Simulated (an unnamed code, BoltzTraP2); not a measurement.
# Band extrema and thermoelectric coefficients of CsTlCl2 (invented, alpha-NaFeO2 type)

Aim: where do the bands of CsTlCl2 (invented, alpha-NaFeO2 type) have their extrema, how heavy are electrons and holes, and what Seebeck coefficient follows?

Calculated with the unnamed code; DFT PBE, scalar-relativistic, plane waves, PAW.

## Step 1: The starting structure

Symmetry: R-3m, No. 166, trigonal system. The conventional cell has a = 4.801 Å, b = 4.801 Å, c = 23.521 Å, α = 90.00°, β = 90.00°, γ = 120.00°. Cs has 6 Cl at 3.40 Å nearest. Nearest to Tl lie 6 Cl at 3.40 Å. Nearest to Cl lie 3 Cs at 3.40 Å and 3 Tl at 3.40 Å. Farther neighbours and most contacts between anions are not listed.

## Step 2: A first look on a coarse mesh

A cheap first run: it tells metal from semiconductor and sets the mesh and the occupations of what follows.

The input, input.yaml:

```yaml
crystal:
  lattice:
    - [2.400628, 1.386003, 7.840417]
    - [-2.400628, 1.386003, 7.840417]
    - [0.0, -2.772006, 7.840417]
  atoms:
    - { symbol: Cs, position: [1.0, 0.0, 0.0] }
    - { symbol: Tl, position: [0.5, 0.5, 0.5] }
    - { symbol: Cl, position: [0.25, 0.25, 0.25] }
    - { symbol: Cl, position: [0.75, 0.75, 0.75] }
kpoints:
  mp_grid: { grid: [6, 6, 6] }
hamiltonian:
  xc: pbe
scf:
  occupations: { method: gaussian, width: 0.1 }
output:
  forces: true
  stress: true
  eigenvalues: true
```

Run with:

```console
$ dft run input.yaml --threads 2 --pin off --max-ram 5120MiB --backend cpu --events-out ev --progress --plain --runs-dir out
```

Numbers of over 12 decimals in the logs are rounded to 6 here.

The log of the run:

```text
basis.fft_grid_basis auto: the FFT boxes are laid along the combinations [[1, 0, -1], [0, 1, -1], [0, 0, 1]] of the cell's own vectors, 4.801, 4.801 and 8.316 Å long. The dense box has 36×36×60 points. Along the cell's own vectors, as sized, it would have 60×60×60, 2.78 times as many. Of the 12 symmetry operations that the crystal satisfies within crystal.symmetry.tolerance (time reversal apart; of a slab, those that [...]
Engine: dft, aarch64-unknown-linux-gnu
Pseudopotentials: kind: paw
Pseudopotential: Cs, paw, valence charge 9, recommended cutoff 420 eV (normal), Cs.paw
Pseudopotential: Tl, paw, valence charge 13, recommended cutoff 420 eV (normal), Tl.paw
Pseudopotential: Cl, paw, valence charge 7, recommended cutoff 420 eV (normal), Cl.paw
Functional definition: PBE
  parameter kappa = 0.804
  parameter beta = 0.066725
  exchange = pbe_x(kappa = kappa, mu = beta*pi^2/3)
  correlation = pbe_c(beta = beta)
Crystal: 4 atoms, lattice volume = 156.523 Å³
Basis set: ecut = 420 eV, 2973 PW (Γ), FFT grids on a1−a3, a2−a3, a3, exchange–correlation on 72×72×120 points (8 copies of the dense FFT grid, shifted against one another)
Bands: 22, of which v1, the nominal top of the filled ones, is band 18 counted from 1 (17 counted from 0)
Symmetry: 12 space group operations
Space group: R-3m (ITA 166), of the structure as read, at distance tolerance 5.4e-5 Å
k-points: 32 of 216
Non-local potential: Cs, projectors of the file, l = 0: 3, l = 1: 2, l = 2: 2, l = 3: 2
Non-local potential: Tl, projectors of the file, l = 0: 2, l = 1: 2, l = 2: 2, l = 3: 1
Non-local potential: Cl, projectors of the file, l = 0: 2, l = 1: 2, l = 2: 2
PAW form: soft (Blöchl's): semilocal exchange-correlation on the pseudo side does not see the compensation charge
PAW one-centre angular grid: Cs, 194 points (default); XC on 64 Gauss nodes
PAW one-centre angular grid: Tl, 590 points (default); XC on 64 Gauss nodes
PAW one-centre angular grid: Cl, 110 points (default); XC on 64 Gauss nodes
Initial density: superposition of atomic densities (neutral atoms: chi_scale 0, normalization atom), corrected by the library's trained network
Initial wavefunctions: pseudopotential atomic-orbital guess
Functional: x = pbe(κ = 0.804, μ = 0.219515), c = pbe(β = 0.066725)
SCF iter   1: F=—  HF=-19279.851848 eV  |F-HF|=—  |Δ(HF+E_count)|=         —  Δρ=4.86e-4  dr2=4.42e-4  ethr=1.77e-3  ⟨swp⟩=7.2  Hψ=3525  notcnv=0
preconditioner: auto → Resta (q_TF=auto, 2.136 Å⁻¹)  ε∞=3.4  [insulator: Δε(μ)=3.749 eV  Ē_g=11.114 eV  σ=0.100 eV  W_gap=1.00  n_scr=28 (ndim 8)  ℏωp=17.3 eV  f_vac=0.095  D(μ)=0.00/eV (n_scr^D=0)  ε∞_Penn≈3.4]
SCF iter   2: F=—  HF=-19279.850330 eV  |F-HF|=—  |Δ(HF+E_count)|=   1.52e-3  Δρ=2.60e-4  dr2=1.85e-4  ethr=1.23e-6  ⟨swp⟩=2.4  Hψ=1599  notcnv=0
SCF iter   3: F=—  HF=-19279.850452 eV  |F-HF|=—  |Δ(HF+E_count)|=   1.22e-4  Δρ=1.15e-4  dr2=2.05e-5  ethr=5.13e-7  ⟨swp⟩=2.0  Hψ=1186  notcnv=0
SCF iter   4: F=—  HF=-19279.850452 eV  |F-HF|=—  |Δ(HF+E_count)|=   4.78e-8  Δρ=3.17e-5  dr2=1.85e-6  ethr=5.69e-8  ⟨swp⟩=2.0  Hψ=1197  notcnv=0
SCF iter   5: F=—  HF=-19279.850456 eV  |F-HF|=—  |Δ(HF+E_count)|=   3.47e-6  Δρ=8.86e-6  dr2=1.75e-7  ethr=5.14e-9  ⟨swp⟩=2.0  Hψ=1105  notcnv=0
SCF iter   6: F=-19279.850456 eV  HF=-19279.850456 eV  |F-HF|=1.30e-8  |Δ(HF+E_count)|=   3.42e-7  Δρ=1.71e-6  dr2=9.42e-9  ethr=2.78e-10  ⟨swp⟩=6.2  Hψ=3330  notcnv=0
SCF 1 converged in 6 iterations: F = -19279.850456 eV  dr2 = 9.42e-9
  greatest PAW one-centre occupation: 0.968 electrons in one spin orbital (limit 2), on the Tl atom at site 1 (counted from 0), in its partial waves of l = 2
SCF converged after 6 iterations
Free energy (F): -19279.850456 eV
Harris-Foulkes:  -19279.850456 eV  (|F-HF|=1.30e-8)
Internal energy: -19279.850456 eV  (E = F + TS)
E sigma→0 (E₀):  -19279.850456 eV
Fermi energy:    3.794799 eV
--- Per-component energies (eV) ---
  E_band       = -163.909000
  E_kinetic    = 795.918671
  E_local      = -2011.249185  (includes V_loc(G=0)·N_el)
  E_nonlocal   = 404.949699
  E_hartree    = 721.568397
  E_xc         = -620.473071
  E_vxc        = -513.513402  (∫ρ·V_xc dr)
  E_paw        = -16546.904773  (= ΣΔE_a)
  E_vpaw       = -283.151323  (= ΣTr[D̂ρ^β])
  E_aug_tail   = 0.000211  (compensation charges beyond the density's cutoff)
  E_ewald      = -2023.660405
  E_smearing   = -0.000000  (= −TS)
  E_closure    = -0.000000  (closes the sum)
  Σ components = -19279.850456   (vs F -19279.850456, Δ=0.00e0)
--- Forces (eV/Å), atoms counted from 1 ---
  atom   1  Cs     0.00000000     0.00000000     0.00000000
  atom   2  Tl     0.00000000     0.00000000     0.00000000
  atom   3  Cl     0.00000000    -0.00000000    -0.36305698
  atom   4  Cl     0.00000000     0.00000000     0.36305698
  max |Σ_I F_I| component: 3.29e-32 eV/Å
--- Stress (GPa, compression-positive) ---
        0.194679       0.000000       0.000000
        0.000000       0.194679      -0.000000
        0.000000      -0.000000       0.175389
  P = ⅓ Tr σ = 0.1882 GPa (1.882 kbar)
--- Band table (eV; the first three rows and the last of 32) ---
  k-point 0: bands = [... 14 lower, 1.2555, 1.2765, 1.2765, 1.4307, 6.2274, 7.8533, 7.8533, 8.1130]
  k-point 1: bands = [... 14 lower, 1.0511, 1.3048, 1.3088, 1.7319, 6.3597, 6.9944, 7.7625, 8.4780]
  k-point 2: bands = [... 14 lower, 0.9442, 1.2129, 1.3485, 1.8096, 6.2967, 6.8573, 7.6603, 8.4735]
  k-point 31: bands = [... 14 lower, 1.0645, 1.3304, 1.3304, 1.8631, 5.6721, 7.6327, 7.6327, 8.3354]
```

The job ended after 2.7 s (2 threads of Arm Neoverse V2, shared host; peak memory 0.45 GiB).

In the SCF lines HF is the Harris–Foulkes energy and dr2 the Hartree energy of the density residual, in eV; the loop may stop once dr2 is under the threshold and the program's other checks hold. Hψ counts applications of the Hamiltonian.

This step gave:

- free energy: -19279.8505 eV
- pressure: 0.1882 GPa
- energy per atom: -4819.9626 eV
- volume per atom: 39.13 Å³
- VBM k: 0, 0, -0.5
- CBM k: -0.5, -0.5, -0.5
- gap on the ground-state mesh: 3.758 eV
- direct gap on the ground-state mesh: 3.809 eV

Force by atom:

```tsv
atom	x (eV/Å)	y (eV/Å)	z (eV/Å)	size
Cs1	0.000	0.000	0.000	0.000
Tl2	0.000	0.000	0.000	0.000
Cl3	0.000	0.000	-0.363	0.363
Cl4	0.000	0.000	0.363	0.363
```

The cell starts near rest (0.2 GPa), and the mesh shows a gap of 3.76 eV.

## Step 3: Relaxing the structure

Band edges move by tens of meV for each per cent of volume, so cell and ions are relaxed before anything is read from the bands.

input.yaml, the sections that differ from step 2:

```yaml
scf:
  occupations: { method: gaussian, width: 0.02 }
output:
  forces: true
  stress: true
  eigenvalues: true
  write_density: true
  write_potential: true
  elf: true
  volumetric_format: npy
relax:
  adjacent_minimum: "off"
  f_tol: 0.005
  max_steps: 80
  cell: { stress_tol: 0.05 }
# crystal, kpoints, hamiltonian: as in step 2
```

The log of the run:

```text
[...]
Crystal: 4 atoms, lattice volume = 156.523 Å³
Basis set: ecut = 420 eV, 2973 PW (Γ), FFT grids on a1−a2, a2, −a2+a3, exchange–correlation on 72×120×72 points (8 copies of the dense FFT grid, shifted against one another)
Bands: 22, of which v1, the nominal top of the filled ones, is band 18 counted from 1 (17 counted from 0)
Symmetry: 12 space group operations
[...]
k-points: 32 of 216
[...]
SCF iter   1: F=—  HF=-19279.851485 eV  |F-HF|=—  |Δ(HF+E_count)|=         —  Δρ=4.77e-4  dr2=4.14e-4  ethr=1.77e-3  ⟨swp⟩=8.1  Hψ=3661  notcnv=0
[...]
SCF iter   6: F=-19279.850456 eV  HF=-19279.850456 eV  |F-HF|=1.48e-8  |Δ(HF+E_count)|=   3.61e-7  Δρ=1.88e-6  dr2=1.05e-8  ethr=2.78e-10  ⟨swp⟩=9.3  Hψ=5242  notcnv=0
SCF 1 converged in 6 iterations: F = -19279.850456 eV  dr2 = 1.05e-8
[...]
relax step   1: F+E_penalty+E_count = -19279.85045599 eV  Δ(F+E_penalty+E_count) = +0.000e0 eV  max|allowed force component| = 3.631e-1 eV/Å  Δτ_max = 0.0000 Å  P = +0.188 GPa  Ω = 156.523 Å³  (6 SCF iters, dr2 threshold 1.00e-7 eV, accepted)
Crystal: 4 atoms, lattice volume = 157.533 Å³
Basis set: ecut = 420 eV, 3009 PW (Γ), FFT grids on a1−a2, a2, −a2+a3, exchange–correlation on 72×120×72 points (8 copies of the dense FFT grid, shifted against one another)
[...]
iter 1 solved again at ethr=5.85e-5 eV; its pass at ethr=3.10e-3 eV (dr2=2.11e-2 eV) is discarded
[...]
SCF iter   5: F=-19279.902681 eV  HF=-19279.902680 eV  |F-HF|=2.95e-7  |Δ(HF+E_count)|=   4.32e-6  Δρ=1.33e-5  dr2=3.23e-7  ethr=1.11e-9  ⟨swp⟩=11.5  Hψ=6336  notcnv=0
SCF 2 converged in 5 iterations: F = -19279.902681 eV  dr2 = 3.23e-7
  Residual-converged pass: ⟨swp⟩=1.0  Hψ=832  notcnv=0  max |occ|·‖R‖ = 7.0e-9 eV (tolerance 1.0e-8 eV)  dr2=3.23e-7  dr2_onsite=3.13e-8  max |Δocc| = 0.0e0
relax step   2: F+E_penalty+E_count = -19279.90268058 eV  Δ(F+E_penalty+E_count) = -5.222e-2 eV  max|allowed force component| = 7.423e-2 eV/Å  Δτ_max = 0.1191 Å  P = -0.042 GPa  Ω = 157.533 Å³  energy of the carried Pulay correction = -4.987e-5 eV  (5 SCF iters, dr2 threshold 4.00e-7 eV, accepted)
Crystal: 4 atoms, lattice volume = 157.131 Å³
[...]
SCF iter   5: F=-19279.905126 eV  HF=-19279.905126 eV  |F-HF|=2.74e-8  |Δ(HF+E_count)|=   2.17e-7  Δρ=3.78e-6  dr2=2.33e-8  ethr=9.57e-10  ⟨swp⟩=9.9  Hψ=5483  notcnv=0
SCF 3 converged in 5 iterations: F = -19279.905126 eV  dr2 = 2.33e-8
relax step   3: F+E_penalty+E_count = -19279.90512640 eV  Δ(F+E_penalty+E_count) = -2.446e-3 eV  max|allowed force component| = 8.662e-4 eV/Å  Δτ_max = 0.0312 Å  P = -0.017 GPa  Ω = 157.131 Å³  energy of the carried Pulay correction = -3.006e-5 eV  (5 SCF iters, dr2 threshold 3.44e-7 eV, accepted)
[...]
SCF iter   1: F=—  HF=-19279.905154 eV  |F-HF|=—  |Δ(HF+E_count)|=         —  Δρ=9.88e-6  dr2=2.64e-8  ethr=3.48e-7  ⟨swp⟩=3.0  Hψ=5613  notcnv=0
eigensolver tolerance schedule: the retry pair's looser diagonalisation over-reported the residual by 4739.88 of it (diagonalisation noise at 1.13 of the residual, at the tolerance the schedule requests for it); recorded, not acted on — ethr = c·dr2/N_el stays at c = 1.0e-1
[...]
SCF iter   2: F=—  HF=-19279.905159 eV  |F-HF|=—  |Δ(HF+E_count)|=   4.34e-6  Δρ=5.14e-6  dr2=9.65e-9  ethr=7.33e-11  ⟨swp⟩=3.0  Hψ=1592  notcnv=0
[...]
SCF iter   5: F=-19279.905161 eV  HF=-19279.905161 eV  |F-HF|=5.71e-10  |Δ(HF+E_count)|=   1.17e-8  Δρ=9.02e-8  dr2=9.90e-12  ethr=1.00e-12  ⟨swp⟩=6.2  Hψ=3434  notcnv=0
SCF 4 converged in 5 iterations: F = -19279.905161 eV  dr2 = 9.90e-12
relax step   4: F+E_penalty+E_count = -19279.90516120 eV  Δ(F+E_penalty+E_count) = -3.480e-5 eV  max|allowed force component| = 8.468e-4 eV/Å  Δτ_max = 0.0000 Å  P = -0.017 GPa  Ω = 157.131 Å³  stress off target by 3.39e-2 GPa  SCF on the basis re-selected at this cell (its energy is not comparable with the rows above)  (5 SCF iters)
basis re-selected at this cell: Δ(F+E_penalty+E_count) = -3.480e-5 eV, ΔP = +0.000 GPa vs the last step (what re-selecting the basis moved, of the pressure what is left beyond the Pulay correction that the steps carried, after the strain that the cell walked since its last selection, with what the two solves' SCF thresholds leave and, on support functions, any second-order correction that the steps lacked; it is no m [...]
SCF converged after 5 iterations
Free energy (F): -19279.905161 eV
[...]
Internal energy: -19279.905161 eV  (E = F + TS)
E sigma→0 (E₀):  -19279.905161 eV
Fermi energy:    3.871382 eV
[...]
--- Forces (eV/Å), atoms counted from 1 ---
  atom   1  Cs    -0.00000000    -0.00000000    -0.00000000
  atom   2  Tl     0.00000000     0.00000000     0.00000000
  atom   3  Cl     0.00000000    -0.00000000    -0.00084677
  atom   4  Cl    -0.00000000     0.00000000     0.00084677
  max |Σ_I F_I| component: 8.41e-30 eV/Å
--- Stress (GPa, compression-positive) ---
       -0.008076       0.000000       0.000000
        0.000000      -0.008076       0.000000
        0.000000       0.000000      -0.033896
  P = ⅓ Tr σ = -0.0167 GPa (-0.167 kbar)
--- Band table (eV; the first three rows and the last of 32) ---
  k-point 0: bands = [... 14 lower, 1.2328, 1.2328, 1.3044, 1.5179, 6.2266, 7.6230, 7.9967, 7.9967]
  k-point 1: bands = [... 14 lower, 1.0621, 1.2838, 1.3017, 1.8287, 6.3987, 7.1045, 7.9598, 8.0709]
  k-point 2: bands = [... 14 lower, 0.9144, 1.2408, 1.3241, 1.9561, 6.4623, 7.0517, 7.9576, 8.2530]
  k-point 31: bands = [... 14 lower, 1.0920, 1.2984, 1.2984, 1.9116, 5.6829, 7.7430, 7.7430, 7.8228]
--- Relaxed structure (3 steps of the walk, 3 accepted, 1 SCFs on fresh bases) ---
  F+E_penalty+E_count = -19279.90516120 eV   max|allowed force component| = 8.468e-4 eV/Å   (the final SCF, on the basis selected at the relaxed cell)
  cell:  # Å, volume = 157.1310 Å³
    - [2.403887, 1.387885, 7.849525]
    - [-2.403887, 1.387885, 7.849525]
    - [0, -2.775769, 7.849525]
  atoms:
    - { symbol: Cs, position: [1.000000, 0.0, -5.551115123125783e-17] }
    - { symbol: Tl, position: [0.500000, 0.500000, 0.500000] }
    - { symbol: Cl, position: [0.243608, 0.243608, 0.243608] }
    - { symbol: Cl, position: [0.756392, 0.756392, 0.756392] }
```

Elapsed: 14 s, on 2 threads; peak memory 0.49 GiB; 27 s of CPU time.

Relaxation path:

```tsv
step	energy less that of the first step (eV)	largest force component (eV/Å)	pressure (GPa)	volume (Å³)
1	0.0000	0.3631	0.19	156.52
2	-0.0522	0.0742	-0.04	157.53
3	-0.0547	0.0009	-0.02	157.13
4*	-0.0547	0.0008	-0.02	157.13
```

Relaxation steps marked * repeat the geometry before them on a plane-wave basis chosen anew for their cell, so energy and pressure can jump there.

The run keeps the 12 symmetry operations that it works with, so distortions that break them were not tested.

```tsv
conventional cell, symmetrised	before	after	change
a (Å)	4.801	4.808	+0.1 %
b (Å)	4.801	4.808	+0.1 %
c (Å)	23.521	23.549	+0.1 %
volume (Å³/atom)	39.13	39.28	+0.4 %
```

The atoms that moved most (Å, as changes of fractional coordinates times the final cell):

```tsv
atom	dx	dy	dz	length
Cl3	0.000	0.000	-0.151	0.151
Cl4	0.000	0.000	0.151	0.151
```

Final coordinates:

```xyz
4
Lattice="2.4039 1.3879 7.8495 -2.4039 1.3879 7.8495 0.0000 -2.7758 7.8495" Properties=species:S:1:pos:R:3 pbc="T T T"
Cs    2.4039    1.3879    7.8495
Tl    0.0000    0.0000   11.7743
Cl    0.0000    0.0000    5.7366
Cl    0.0000    0.0000   17.8120
```

This step gave:

| Quantity | Value |
| --- | --- |
| free energy | -19279.9052 eV |
| pressure | -0.01668 GPa |
| energy per atom | -4819.9763 eV |
| volume per atom | 39.28 Å³ |
| gap on the ground-state mesh | 3.623 eV |
| direct gap on the ground-state mesh | 3.771 eV |

ELF in the ac plane of the conventional cell at fractional y = 0.000, with atoms of Cs and Tl and Cl within 0.2 Å of it. It is the smooth field of the valence electrons, not physical close to the nuclei.

Ten even steps from '_' (0.01) to '@' (0.85), each cell a mean:
```
**%%@@##--________..**@@@@##
++==::....--++++==::__..--==
________..::------::..______
__________..::::....________
##**==::....::::::....--**##
**@@@@%%==..______::**@@@@##
@@@@%%**::________..==##@@@@
==--..__..==****++::____::--
________..::------..________
________..::----::..________
--::......--++++==::....::--
::--==--::________..--==--::
::--==--..__....__..::====::
::::..__..==++**++::......::
________....::::::..________
________..--======::..______
++==::....--++++==::__..--++
%%@@@@##--________::++%%@@%%
##@@@@##--..______::**@@@@%%
**++--......::--::....::==++
__________..........________
________..--====--::..______
****--....::====--....::++**
==##@@%%==________::##@@@@++
```
Columns run along a (4.8 Å), rows up along c (23.5 Å), edges of the conventional cell, whose origin can differ from the input's. Atoms in or near the plane, at fractional coordinates: Cs at (0.00, 0.00), Tl at (0.00, 0.50), Cl at (0.00, 0.24), Cl at (0.00, 0.76).

Valence density in the ac plane of the conventional cell at fractional y = 0.000, with atoms of Cs and Tl and Cl within 0.2 Å of it. It is the smooth field of the valence electrons, not physical close to the nuclei.

Values in e/Å³, 24 rows by 14 columns, each cell a mean:
```
0.8 0.9 0.7 0.3 0.1 0.0 0.0 0.0 0.0 0.1 0.2 0.5 0.9 0.8
0.2 0.1 0.1 0.0 0.0 0.1 0.1 0.1 0.1 0.1 0.0 0.1 0.1 0.1
0.0 0.0 0.0 0.0 0.0 0.1 0.1 0.1 0.1 0.1 0.0 0.0 0.0 0.0
0.0 0.0 0.0 0.0 0.0 0.1 0.1 0.1 0.1 0.1 0.0 0.0 0.0 0.0
0.4 0.3 0.1 0.1 0.1 0.1 0.1 0.1 0.1 0.1 0.1 0.1 0.2 0.3
0.9 1.5 0.9 0.3 0.1 0.0 0.0 0.0 0.0 0.1 0.2 0.6 1.3 1.3
1.1 1.0 0.5 0.2 0.1 0.0 0.0 0.0 0.0 0.0 0.1 0.3 0.8 1.1
0.1 0.1 0.0 0.0 0.1 0.1 0.1 0.1 0.1 0.1 0.0 0.0 0.0 0.1
0.0 0.0 0.0 0.0 0.0 0.1 0.1 0.1 0.1 0.1 0.0 0.0 0.0 0.0
0.0 0.0 0.0 0.0 0.0 0.1 0.1 0.1 0.1 0.1 0.0 0.0 0.0 0.0
0.2 0.2 0.1 0.1 0.1 0.1 0.1 0.1 0.1 0.1 0.1 0.1 0.1 0.2
4.9 3.0 1.1 0.3 0.1 0.0 0.0 0.0 0.0 0.1 0.2 0.6 2.0 4.2
3.6 2.2 0.9 0.3 0.1 0.0 0.0 0.0 0.0 0.1 0.1 0.5 1.5 3.1
0.1 0.1 0.1 0.0 0.1 0.1 0.1 0.1 0.1 0.1 0.0 0.1 0.1 0.1
0.0 0.0 0.0 0.0 0.0 0.1 0.1 0.1 0.1 0.0 0.0 0.0 0.0 0.0
0.0 0.0 0.0 0.0 0.0 0.1 0.1 0.1 0.1 0.1 0.0 0.0 0.0 0.0
0.1 0.1 0.1 0.0 0.0 0.1 0.1 0.1 0.1 0.1 0.0 0.1 0.1 0.1
1.1 1.2 0.7 0.2 0.1 0.0 0.0 0.0 0.0 0.0 0.1 0.4 1.0 1.2
1.0 1.3 0.8 0.3 0.1 0.0 0.0 0.0 0.0 0.1 0.2 0.5 1.2 1.2
0.2 0.1 0.1 0.1 0.1 0.1 0.1 0.1 0.1 0.1 0.1 0.1 0.1 0.2
0.0 0.0 0.0 0.0 0.0 0.1 0.1 0.1 0.1 0.1 0.0 0.0 0.0 0.0
0.0 0.0 0.0 0.0 0.0 0.1 0.1 0.1 0.1 0.1 0.0 0.0 0.0 0.0
0.3 0.2 0.1 0.1 0.0 0.1 0.1 0.1 0.1 0.0 0.1 0.1 0.2 0.3
0.6 0.9 0.9 0.4 0.1 0.0 0.0 0.0 0.0 0.1 0.2 0.6 1.0 0.8
```
Columns run along a (4.8 Å), rows up along c (23.5 Å), edges of the conventional cell, whose origin can differ from the input's. Atoms in or near the plane, at fractional coordinates: Cs at (0.00, 0.00), Tl at (0.00, 0.50), Cl at (0.00, 0.24), Cl at (0.00, 0.76).

Electrostatic potential energy in the ac plane of the conventional cell at fractional y = 0.000, with atoms of Cs and Tl and Cl within 0.2 Å of it. With pseudopotentials it is smooth inside the atoms' cores, unlike the true potential.

Ten even steps from '_' (-35 eV) to '@' (8 eV), each cell a mean:
```
----++##@@@@@@@@@@@@%%**==--
%%%%@@@@@@@@@@@@@@@@@@@@@@%%
@@@@@@@@@@@@@@@@@@@@@@@@@@@@
@@@@@@@@@@@@@@@@@@@@@@@@@@@@
%%@@@@@@@@@@@@@@@@@@@@@@@@@@
__..**@@@@@@@@@@@@@@@@%%--__
==++%%@@@@@@@@@@@@@@@@@@**==
@@@@@@@@@@@@%%%%%%@@@@@@@@@@
@@@@@@@@@@@@@@@@@@@@@@@@@@@@
@@@@@@@@@@@@@@@@@@@@@@@@@@@@
%%%%@@@@@@@@@@@@@@@@@@@@%%%%
____--##@@@@@@@@@@@@%%**..__
__..++%%@@@@@@@@@@@@%%**--..
@@@@@@@@@@@@@@@@@@@@@@@@@@@@
@@@@@@@@@@@@@@@@@@@@@@@@@@@@
@@@@@@@@@@@@%%%%@@@@@@@@@@@@
@@@@@@@@@@@@%%%%@@@@@@@@@@@@
::--##@@@@@@@@@@@@@@@@%%++::
..::**@@@@@@@@@@@@@@@@%%==..
@@@@@@@@@@@@@@@@@@@@@@@@@@@@
@@@@@@@@@@@@@@@@@@@@@@@@@@@@
@@@@@@@@@@@@@@@@@@@@@@@@@@@@
##%%%%@@@@@@@@@@@@@@@@@@%%%%
----==##%%@@@@@@@@@@%%++----
```
Columns run along a (4.8 Å; values clipped at the 3rd and 97th percentile), rows up along c (23.5 Å), edges of the conventional cell, whose origin can differ from the input's. Atoms in or near the plane, at fractional coordinates: Cs at (0.00, 0.00), Tl at (0.00, 0.50), Cl at (0.00, 0.24), Cl at (0.00, 0.76).

(Part 1 of 3 ends here.)

[Launcher and loader lines and one remark on files are left out of these logs.]

[Logs are printed without paths, hosts, clocks, repeated set-up lines and the standing remarks that a program may print on its own settings, such as how far it seeks lower states.]

[Hosts, paths, dates, database ids (printed as entryN), source tags and the programs' standing remarks are cut or masked in the printed files.]
